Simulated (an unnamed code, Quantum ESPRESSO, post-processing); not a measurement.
# Thickness dependence of 1T-CdCl2, part 3 of 7

Wanted: polarisability and band edges of 1T-CdCl2, layer by layer.

Quantum ESPRESSO 7.5; plane-wave DFT, LDA, GBRV ultrasoft pseudopotentials; geometry by the unnamed code with PAW datasets.

So far. Step 3 (Self-consistent run, 1 layer: no field): The run needed 10 iterations to bring the estimated error under 1e-09 Ry; the largest force on any atom, held or free, is 0.50 eV/Å. Step 6 (Electrostatic potential, 1 layer): The slope in the vacuum is 0.100 eV/Å for an applied 0.10 V/Å, as it should be.

### Step 7. Bands along a path, 1 layer: no field

A bands run reads the converged density and follows the path given under K_POINTS.

n1.f0.bands.in reads:

```
&control
  prefix = 'n1.f0.bands'
  outdir = './out'
  pseudo_dir = './pseudo'
  calculation = 'bands'
  tefield = .true.
  dipfield = .true.
/
&system
  ibrav = 0
  nat = 3
  ntyp = 2
  ecutwfc = 40
  ecutrho = 200
  occupations = 'smearing'
  smearing = 'fd'
  degauss = 0.004
  edir = 3
  emaxpos = 0.97
  eopreg = 0.04
  eamp = 0.0
  nbnd = 17
/
&electrons
  conv_thr = 1e-07
  mixing_beta = 0.4
  electron_maxstep = 120
  mixing_mode = 'local-TF'
/
ATOMIC_SPECIES
  Cl  35.4500  cl_lda_v1.4.uspp.F.UPF
  Cd  112.4140  cd_lda_v1.uspp.F.UPF
CELL_PARAMETERS angstrom
  3.91398141386487 0.00000000000000 -0.00000000000000
  -1.95699070693243 3.38960733434711 0.00000000000000
  -0.00000000000000 -0.00000000000000 18.78885438200000
ATOMIC_POSITIONS crystal
  Cl  0.666666666667 0.333333333333 0.423825713985
  Cd  0.000000000000 0.000000000000 0.500032459350
  Cl  0.333333333333 0.666666666667 0.576141826666
K_POINTS crystal_b
4
  0.0000000000 0.0000000000 0.0000000000 12
  0.5000000000 0.0000000000 0.0000000000 12
  0.3333333333 0.3333333333 0.0000000000 12
  0.0000000000 0.0000000000 0.0000000000 1
```

On the command line:

```console
$ cp -r out/n1.f0.save out/n1.f0.bands.save
$ cp out/n1.f0.xml out/n1.f0.bands.xml
$ OMP_NUM_THREADS=1 mpirun -n 4 pw.x -nk 4 -in n1.f0.bands.in > n1.f0.bands.out
```

The program printed:

```text
[banner, memory and clock lines left out]
Program PWSCF v.7.5 starts

          URL

     Presently no symmetry can be used with electric field

     Atomic positions and unit cell read from directory:
     ./out/n1.f0.bands.save/

     G-vector sticks info

     bravais-lattice index     =            0
     lattice parameter (alat)  =       7.3964  a.u.
     unit-cell volume          =    1682.1513 (a.u.)^3
     number of atoms/cell      =            3
     number of atomic types    =            2
     number of electrons       =        26.00
     number of Kohn-Sham states=           17
     kinetic-energy cutoff     =      40.0000  Ry
     charge density cutoff     =     200.0000  Ry
     Exchange-correlation= SLA  PZ   NOGX NOGC
                           (   1   1   0   0   0   0   0)

     celldm(1)=   7.396353  celldm(2)=   0.000000  celldm(3)=   0.000000
     celldm(4)=   0.000000  celldm(5)=   0.000000  celldm(6)=   0.000000

     crystal axes: (cart. coord. in units of alat)
               a(1) = (   1.000000   0.000000  -0.000000 )
               a(2) = (  -0.500000   0.866025   0.000000 )
               a(3) = (  -0.000000  -0.000000   4.800445 )

     reciprocal axes: (cart. coord. in units 2 pi/alat)
               b(1) = (  1.000000  0.577350  0.000000 )
               b(2) = (  0.000000  1.154701  0.000000 )
               b(3) = (  0.000000  0.000000  0.208314 )

     PseudoPot. # 1 for Cl read from file:
     ./pseudo/cl_lda_v1.4.uspp.F.UPF
     Pseudo is Ultrasoft + core correction, Zval =  7.0
     Generated by new atomic code, or converted to UPF format
     Using radial grid of  909 points,  6 beta functions with:
                l(1) =   0
                l(2) =   0
                l(3) =   1
                l(4) =   1
                l(5) =   2
                l(6) =   2
     Q(r) pseudized with  8 coefficients,  rinner =    1.300   1.300   1.300
                                                       1.300   1.300

     PseudoPot. # 2 for Cd read from file:
     ./pseudo/cd_lda_v1.uspp.F.UPF
     Pseudo is Ultrasoft + core correction, Zval = 12.0
     Generated by new atomic code, or converted to UPF format
     Using radial grid of  889 points,  6 beta functions with:
                l(1) =   0
                l(2) =   0
                l(3) =   1
                l(4) =   1
                l(5) =   2
                l(6) =   2
     Q(r) pseudized with  6 coefficients,  rinner =    1.000   1.000   1.000
                                                       1.000   1.000

     atomic species   valence    mass     pseudopotential
     Cl                7.00    35.45000     Cl( 1.00)
     Cd               12.00   112.41400     Cd( 1.00)

     No symmetry found

   Cartesian axes

     site n.     atom                  positions (alat units)
         1        Cl     tau(   1) = (   0.5000000   0.2886751   2.0345522  )
         2        Cd     tau(   2) = (   0.0000000   0.0000000   2.4003786  )
         3        Cl     tau(   3) = (  -0.0000000   0.5773503   2.7657374  )

     number of k points=    37  Fermi-Dirac smearing, width (Ry)=  0.0040
                       cart. coord. in units 2pi/alat
        k(    1) = (   0.0000000   0.0000000   0.0000000), wk =   0.0540541
        k(    2) = (   0.0416667   0.0240563   0.0000000), wk =   0.0540541
        k(    3) = (   0.0833333   0.0481125   0.0000000), wk =   0.0540541
        k(    4) = (   0.1250000   0.0721688   0.0000000), wk =   0.0540541
        k(    5) = (   0.1666667   0.0962250   0.0000000), wk =   0.0540541
        k(    6) = (   0.2083333   0.1202813   0.0000000), wk =   0.0540541
        k(    7) = (   0.2500000   0.1443376   0.0000000), wk =   0.0540541
        k(    8) = (   0.2916667   0.1683938   0.0000000), wk =   0.0540541
        k(    9) = (   0.3333333   0.1924501   0.0000000), wk =   0.0540541
        k(   10) = (   0.3750000   0.2165064   0.0000000), wk =   0.0540541
        k(   11) = (   0.4166667   0.2405626   0.0000000), wk =   0.0540541
        k(   12) = (   0.4583333   0.2646189   0.0000000), wk =   0.0540541
        k(   13) = (   0.5000000   0.2886751   0.0000000), wk =   0.0540541
        k(   14) = (   0.4861111   0.3127314   0.0000000), wk =   0.0540541
        k(   15) = (   0.4722222   0.3367877   0.0000000), wk =   0.0540541
        k(   16) = (   0.4583333   0.3608439   0.0000000), wk =   0.0540541
        k(   17) = (   0.4444444   0.3849002   0.0000000), wk =   0.0540541
        k(   18) = (   0.4305556   0.4089564   0.0000000), wk =   0.0540541
        k(   19) = (   0.4166667   0.4330127   0.0000000), wk =   0.0540541
        k(   20) = (   0.4027778   0.4570690   0.0000000), wk =   0.0540541
        k(   21) = (   0.3888889   0.4811252   0.0000000), wk =   0.0540541
        k(   22) = (   0.3750000   0.5051815   0.0000000), wk =   0.0540541
        k(   23) = (   0.3611111   0.5292377   0.0000000), wk =   0.0540541
        k(   24) = (   0.3472222   0.5532940   0.0000000), wk =   0.0540541
        k(   25) = (   0.3333333   0.5773503   0.0000000), wk =   0.0540541
        k(   26) = (   0.3055556   0.5292377   0.0000000), wk =   0.0540541
        k(   27) = (   0.2777778   0.4811252   0.0000000), wk =   0.0540541
        k(   28) = (   0.2500000   0.4330127   0.0000000), wk =   0.0540541
        k(   29) = (   0.2222222   0.3849002   0.0000000), wk =   0.0540541
        k(   30) = (   0.1944444   0.3367877   0.0000000), wk =   0.0540541
        k(   31) = (   0.1666667   0.2886751   0.0000000), wk =   0.0540541
        k(   32) = (   0.1388889   0.2405626   0.0000000), wk =   0.0540541
        k(   33) = (   0.1111111   0.1924501   0.0000000), wk =   0.0540541
        k(   34) = (   0.0833333   0.1443376   0.0000000), wk =   0.0540541
        k(   35) = (   0.0555556   0.0962250   0.0000000), wk =   0.0540541
        k(   36) = (   0.0277778   0.0481125   0.0000000), wk =   0.0540541
        k(   37) = (   0.0000000   0.0000000   0.0000000), wk =   0.0540541

     Dense  grid:    80283 G-vectors     FFT dimensions: (  36,  36, 160)

     Smooth grid:    57413 G-vectors     FFT dimensions: (  30,  30, 144)

     The potential is recalculated from file :
     ./out/n1.f0.bands.save/charge-density

     negative rho (up, down):  4.924E-02 0.000E+00

     Adding external electric field

     Computed dipole along edir(3) :
        Dipole                0.0008 Ry au,          0.0021 Debye
        Dipole field          0.0000 Ry au,

        Potential amp.       -0.0004 Ry
        Total length         34.0856 bohr

     Starting wfcs are   17 randomized atomic wfcs

     Band Structure Calculation
     Davidson diagonalization with overlap

[...]
-5.5395  -5.5102  -5.4858  -4.9917  -4.9558  -1.2962   0.9871   2.7930
     2.9540

          k = 0.0833 0.0481 0.0000 (  7199 PWs)   bands (ev):

   -18.2608 -17.7468 -11.2756 -11.2683 -11.0825 -10.8992 -10.8939  -7.4993
    -5.6600  -5.5519  -5.4643  -5.0972  -4.9598  -1.1587   1.1581   2.8210
     3.0113

          k = 0.1250 0.0722 0.0000 (  7217 PWs)   bands (ev):

   -18.2283 -17.7454 -11.2610 -11.2439 -11.0642 -10.9066 -10.8942  -7.5359
    -5.8356  -5.6185  -5.4324  -5.2511  -4.9650  -0.9612   1.4078   2.8274
     3.1049

          k = 0.1667 0.0962 0.0000 (  7231 PWs)   bands (ev):

   -18.1850 -17.7439 -11.2434 -11.2119 -11.0398 -10.9158 -10.8923  -7.5898
    -6.0439  -5.7056  -5.4559  -5.3647  -4.9705  -0.7411   1.6760   2.7905
     3.2334

          k = 0.2083 0.1203 0.0000 (  7223 PWs)   bands (ev):

   -18.1334 -17.7425 -11.2255 -11.1761 -11.0097 -10.9248 -10.8867  -7.6612
    -6.2695  -5.8069  -5.6246  -5.3240  -4.9754  -0.5390   1.8582   2.8404
     3.3966

          k = 0.2500 0.1443 0.0000 (  7223 PWs)   bands (ev):

   -18.0763 -17.7417 -11.2100 -11.1427 -10.9733 -10.9312 -10.8759  -7.7468
    -6.5031  -5.9153  -5.7781  -5.2706  -4.9796  -0.3911   1.9001   3.0792
     3.5883

          k = 0.2917 0.1684 0.0000 (  7203 PWs)   bands (ev):

   -18.0170 -17.7419 -11.1987 -11.1199 -10.9319 -10.9290 -10.8596  -7.8394
    -6.7356  -6.0233  -5.8960  -5.2176  -4.9831  -0.3176   1.8880   3.4196
     3.7938

          k = 0.3333 0.1925 0.0000 (  7199 PWs)   bands (ev):

   -17.9588 -17.7439 -11.1919 -11.1119 -10.9263 -10.8776 -10.8393  -7.9297
    -6.9548  -6.1236  -5.9777  -5.1693  -4.9858  -0.3119   1.8798   3.7652
     4.0013

          k = 0.3750 0.2165 0.0000 (  7203 PWs)   bands (ev):

   -17.9050 -17.7485 -11.1888 -11.1153 -10.9173 -10.8244 -10.8183  -8.0084
    -7.1466  -6.2094  -6.0297  -5.1291  -4.9878  -0.3472   1.8779   4.0236
     4.2525

          k = 0.4167 0.2406 0.0000 (  7179 PWs)   bands (ev):

   -17.8584 -17.7568 -11.1880 -11.1233 -10.9088 -10.7999 -10.7775  -8.0685
    -7.2968  -6.2752  -6.0601  -5.0992  -4.9893  -0.3938   1.8751   4.1579
     4.4707

          k = 0.4583 0.2646 0.0000 (  7150 PWs)   bands (ev):

   -17.8206 -17.7702 -11.1881 -11.1302 -10.9029 -10.7873 -10.7452  -8.1058
    -7.3930  -6.3165  -6.0755  -5.0809  -4.9902  -0.4298   1.8709   4.2363
     4.4327

          k = 0.5000 0.2887 0.0000 (  7160 PWs)   bands (ev):

   -17.7962 -17.7862 -11.1882 -11.1330 -10.9009 -10.7829 -10.7337  -8.1183
    -7.4261  -6.3306  -6.0801  -5.0747  -4.9904  -0.4431   1.8689   4.2713
     4.3984

          k = 0.4861 0.3127 0.0000 (  7162 PWs)   bands (ev):

   -17.7956 -17.7859 -11.1866 -11.1310 -10.9008 -10.7842 -10.7351  -8.1183
    -7.4207  -6.3412  -6.0819  -5.0738  -4.9992  -0.4320   1.8899   4.2732
     4.4018

          k = 0.4722 0.3368 0.0000 (  7158 PWs)   bands (ev):

   -17.7939 -17.7850 -11.1818 -11.1250 -10.9006 -10.7880 -10.7394  -8.1180
    -7.4048  -6.3718  -6.0877  -5.0714  -5.0242  -0.4000   1.9517   4.2732
     4.4117

          k = 0.4583 0.3608 0.0000 (  7158 PWs)   bands (ev):

   -17.7912 -17.7834 -11.1738 -11.1154 -10.9002 -10.7940 -10.7463  -8.1176
    -7.3786  -6.4194  -6.0991  -5.0687  -5.0617  -0.3498   2.0513   4.2495
     4.4259

          k = 0.4444 0.3849 0.0000 (  7142 PWs)   bands (ev):

   -17.7879 -17.7810 -11.1629 -11.1026 -10.8998 -10.8021 -10.7557  -8.1172
    -7.3425  -6.4799  -6.1186  -5.1062  -5.0671  -0.2860   2.1838   4.1783
     4.4412

          k = 0.4306 0.4090 0.0000 (  7154 PWs)   bands (ev):

   -17.7845 -17.7776 -11.1493 -11.0872 -10.8995 -10.8119 -10.7674  -8.1169
    -7.2973  -6.5482  -6.1492  -5.1508  -5.0678  -0.2142   2.3428   4.0726
     4.4529

          k = 0.4167 0.4330 0.0000 (  7160 PWs)   bands (ev):

   -17.7813 -17.7734 -11.1334 -11.0701 -10.8992 -10.8229 -10.7808  -8.1169
    -7.2440  -6.6196  -6.1933  -5.1889  -5.0719  -0.1406   2.5210   3.9567
     4.4562

          k = 0.4028 0.4571 0.0000 (  7156 PWs)   bands (ev):

   -17.7782 -17.7688 -11.1155 -11.0527 -10.8988 -10.8345 -10.7953  -8.1172
    -7.1837  -6.6894  -6.2515  -5.2157  -5.0798  -0.0710   2.7099   3.8443
     4.4474

          k = 0.3889 0.4811 0.0000 (  7138 PWs)   bands (ev):

   -17.7750 -17.7644 -11.0965 -11.0365 -10.8980 -10.8462 -10.8100  -8.1180
    -7.1181  -6.7536  -6.3218  -5.2288  -5.0918  -0.0105   2.9000   3.7418
     4.4265

          k = 0.3750 0.5052 0.0000 (  7144 PWs)   bands (ev):

   -17.7719 -17.7608 -11.0771 -11.0240 -10.8961 -10.8574 -10.8239  -8.1192
    -7.0496  -6.8087  -6.3990  -5.2288  -5.1078   0.0374   3.0806   3.6517
     4.3976

          k = 0.3611 0.5292 0.0000 (  7142 PWs)   bands (ev):

   -17.7688 -17.7584 -11.0584 -11.0178 -10.8919 -10.8672 -10.8360  -8.1206
    -6.9829  -6.8523  -6.4745  -5.2178  -5.1274   0.0708   3.2400   3.5739
     4.3677

          k = 0.3472 0.5533 0.0000 (  7142 PWs)   bands (ev):

   -17.7660 -17.7575 -11.0415 -11.0193 -10.8855 -10.8750 -10.8450  -8.1220
    -6.9271  -6.8826  -6.5348  -5.1988  -5.1500   0.0897   3.3655   3.5067
     4.3455

          k = 0.3333 0.5774 0.0000 (  7110 PWs)   bands (ev):

   -17.7645 -17.7577 -11.0284 -11.0273 -10.8801 -10.8797 -10.8487  -8.1226
    -6.9002  -6.8973  -6.5594  -5.1757  -5.1739   0.0955   3.4458   3.4478
     4.3377

          k = 0.3056 0.5292 0.0000 (  7148 PWs)   bands (ev):

   -17.7740 -17.7544 -11.0582 -11.0136 -10.8844 -10.8810 -10.8362  -8.1183
    -6.9400  -6.8888  -6.4736  -5.2270  -5.1222   0.0778   3.3351   3.4750
     4.3554

          k = 0.2778 0.4811 0.0000 (  7162 PWs)   bands (ev):

   -17.7991 -17.7494 -11.0932 -11.0137 -10.8983 -10.8783 -10.8206  -8.1005
    -6.9962  -6.8295  -6.3085  -5.2747  -5.0776   0.0390   3.2123   3.3899
     4.3558

          k = 0.2500 0.4330 0.0000 (  7179 PWs)   bands (ev):

   -17.8383 -17.7452 -11.1245 -11.0208 -10.9150 -10.8833 -10.8157  -8.0629
    -6.9928  -6.7341  -6.1305  -5.3070  -5.0529  -0.0057   3.0626   3.2611
     4.3029

          k = 0.2222 0.3849 0.0000 (  7187 PWs)   bands (ev):

   -17.8905 -17.7424 -11.1499 -11.0329 -10.9334 -10.8990 -10.8232  -8.0023
    -6.9122  -6.6180  -5.9583  -5.3136  -5.0547  -0.0531   2.8903   3.1069
     4.1822

          k = 0.1944 0.3368 0.0000 (  7191 PWs)   bands (ev):

   -17.9526 -17.7408 -11.1707 -11.0546 -10.9529 -10.9174 -10.8407  -7.9200
    -6.7561  -6.4925  -5.8006  -5.2883  -5.0836  -0.1148   2.7250   2.9099
     3.9845

          k = 0.1667 0.2887 0.0000 (  7189 PWs)   bands (ev):

   -18.0206 -17.7406 -11.1900 -11.0909 -10.9738 -10.9274 -10.8622  -7.8227
    -6.5371  -6.3608  -5.6616  -5.2333  -5.1347  -0.2144   2.6135   2.6441
     3.7526

          k = 0.1389 0.2406 0.0000 (  7219 PWs)   bands (ev):

   -18.0893 -17.7414 -11.2102 -11.1379 -10.9982 -10.9267 -10.8804  -7.7219
    -6.2760  -6.2168  -5.5433  -5.1978  -5.1595  -0.3750   2.3078   2.5977
     3.5271

          k = 0.1111 0.1925 0.0000 (  7237 PWs)   bands (ev):

   -18.1539 -17.7429 -11.2318 -11.1863 -11.0263 -10.9195 -10.8908  -7.6306
    -6.0531  -6.0032  -5.4500  -5.2515  -5.0829  -0.5985   1.9306   2.6816
     3.3262

          k = 0.0833 0.1443 0.0000 (  7227 PWs)   bands (ev):

   -18.2094 -17.7447 -11.2532 -11.2289 -11.0543 -10.9100 -10.8944  -7.5584
    -5.8715  -5.7624  -5.4195  -5.2323  -5.0183  -0.8569   1.5554   2.7982
     3.1601

          k = 0.0556 0.0962 0.0000 (  7213 PWs)   bands (ev):

   -18.2520 -17.7464 -11.2717 -11.2615 -11.0776 -10.9011 -10.8943  -7.5088
    -5.6917  -5.5994  -5.4510  -5.1197  -4.9758  -1.1021   1.2306   2.8275
     3.0365

          k = 0.0278 0.0481 0.0000 (  7229 PWs)   bands (ev):

   -18.2788 -17.7476 -11.2842 -11.2818 -11.0926 -10.8950 -10.8933  -7.4808
    -5.5511  -5.5189  -5.4819  -5.0025  -4.9575  -1.2801   1.0069   2.7968
     2.9604

          k = 0.0000 0.0000 0.0000 (  7241 PWs)   bands (ev):

   -18.2879 -17.7480 -11.2886 -11.2886 -11.0978 -10.8929 -10.8929  -7.4718
    -5.4961  -5.4961  -5.4932  -4.9543  -4.9543  -1.3456   0.9266   2.7805
     2.9347

     XML data file, pseudopotentials, collected wavefunctions

```

Numbers from this step:

```
dipole along the normal              : 4.37e-4 e·Å
valence top, on the run's zero       : -4.954 eV
conduction bottom, on the run's zero : -1.346 eV
gap by band count                    : 3.609 eV
```

Band numbers count within the set of bands kept for display. The electronic bands at the labelled points (eV, zero at the highest filled level of the SCF mesh; v1 is the highest filled band, c1 the lowest empty one):

```csv
point,v4,v3,v2,v1,c1,c2
Γ,-0.54,-0.54,0.00,0.00,3.61,5.88
halfway,-0.96,-0.82,-0.32,-0.03,4.56,6.85
M,-1.38,-1.13,-0.12,-0.04,4.51,6.82
halfway,-1.67,-1.24,-0.23,-0.12,4.81,7.48
K,-1.94,-1.61,-0.22,-0.22,5.05,8.40
halfway,-1.41,-0.71,-0.28,-0.18,4.74,7.57
Γ,-0.54,-0.54,0.00,0.00,3.61,5.88
```

Along this path the valence top lies at Γ and the conduction bottom at Γ. The valence levels at Γ and M lie only 0.04 eV apart, so strain, functional or spin-orbit coupling can change their order.

### Step 8. Polarisability from the dipole between 0 and 0.1 V/A, 1 layer

Numbers from this step:

| Property | Result |
| --- | --- |
| change of slope in the vacuum | 0.10000 eV/Å |
| polarisability a cell | 4.197 Å³ |
| sheet polarisability 4πα/A | 3.976 Å |

The change of the potential energy, second field less first by z:

```csv
z (Å),"change of the potential energy, second field less first (eV)"
0.0,-0.370
0.5,-0.690
1.0,-0.640
1.5,-0.590
2.0,-0.540
2.5,-0.490
3.0,-0.440
3.5,-0.390
4.0,-0.340
4.5,-0.290
5.0,-0.240
5.5,-0.191
6.0,-0.142
6.5,-0.0974
7.0,-0.0608
7.5,-0.0379
8.0,-0.0258
8.5,-0.0178
9.0,-0.00905
9.5,0.00260
10.0,0.0130
10.5,0.0209
11.0,0.0300
11.5,0.0458
12.0,0.0750
12.5,0.116
13.0,0.163
13.5,0.212
14.0,0.262
14.5,0.312
15.0,0.362
15.5,0.412
16.0,0.462
16.5,0.512
17.0,0.562
17.5,0.612
18.0,0.662
18.5,0.170
```

[end of part 3 of 7]

[Logs are printed without paths, hosts, clocks, repeated set-up lines and the standing remarks that a program may print on its own settings, such as how far it seeks lower states.]

[Hosts, paths, dates, database ids (printed as entryN), source tags and the programs' standing remarks are cut or masked in the printed files.]

[Maps of the electrostatic potential energy from the unnamed code leave out the sawtooth potential of an applied field or a dipole correction, so their vacuum need not be flat; planar profiles and work functions include it.]
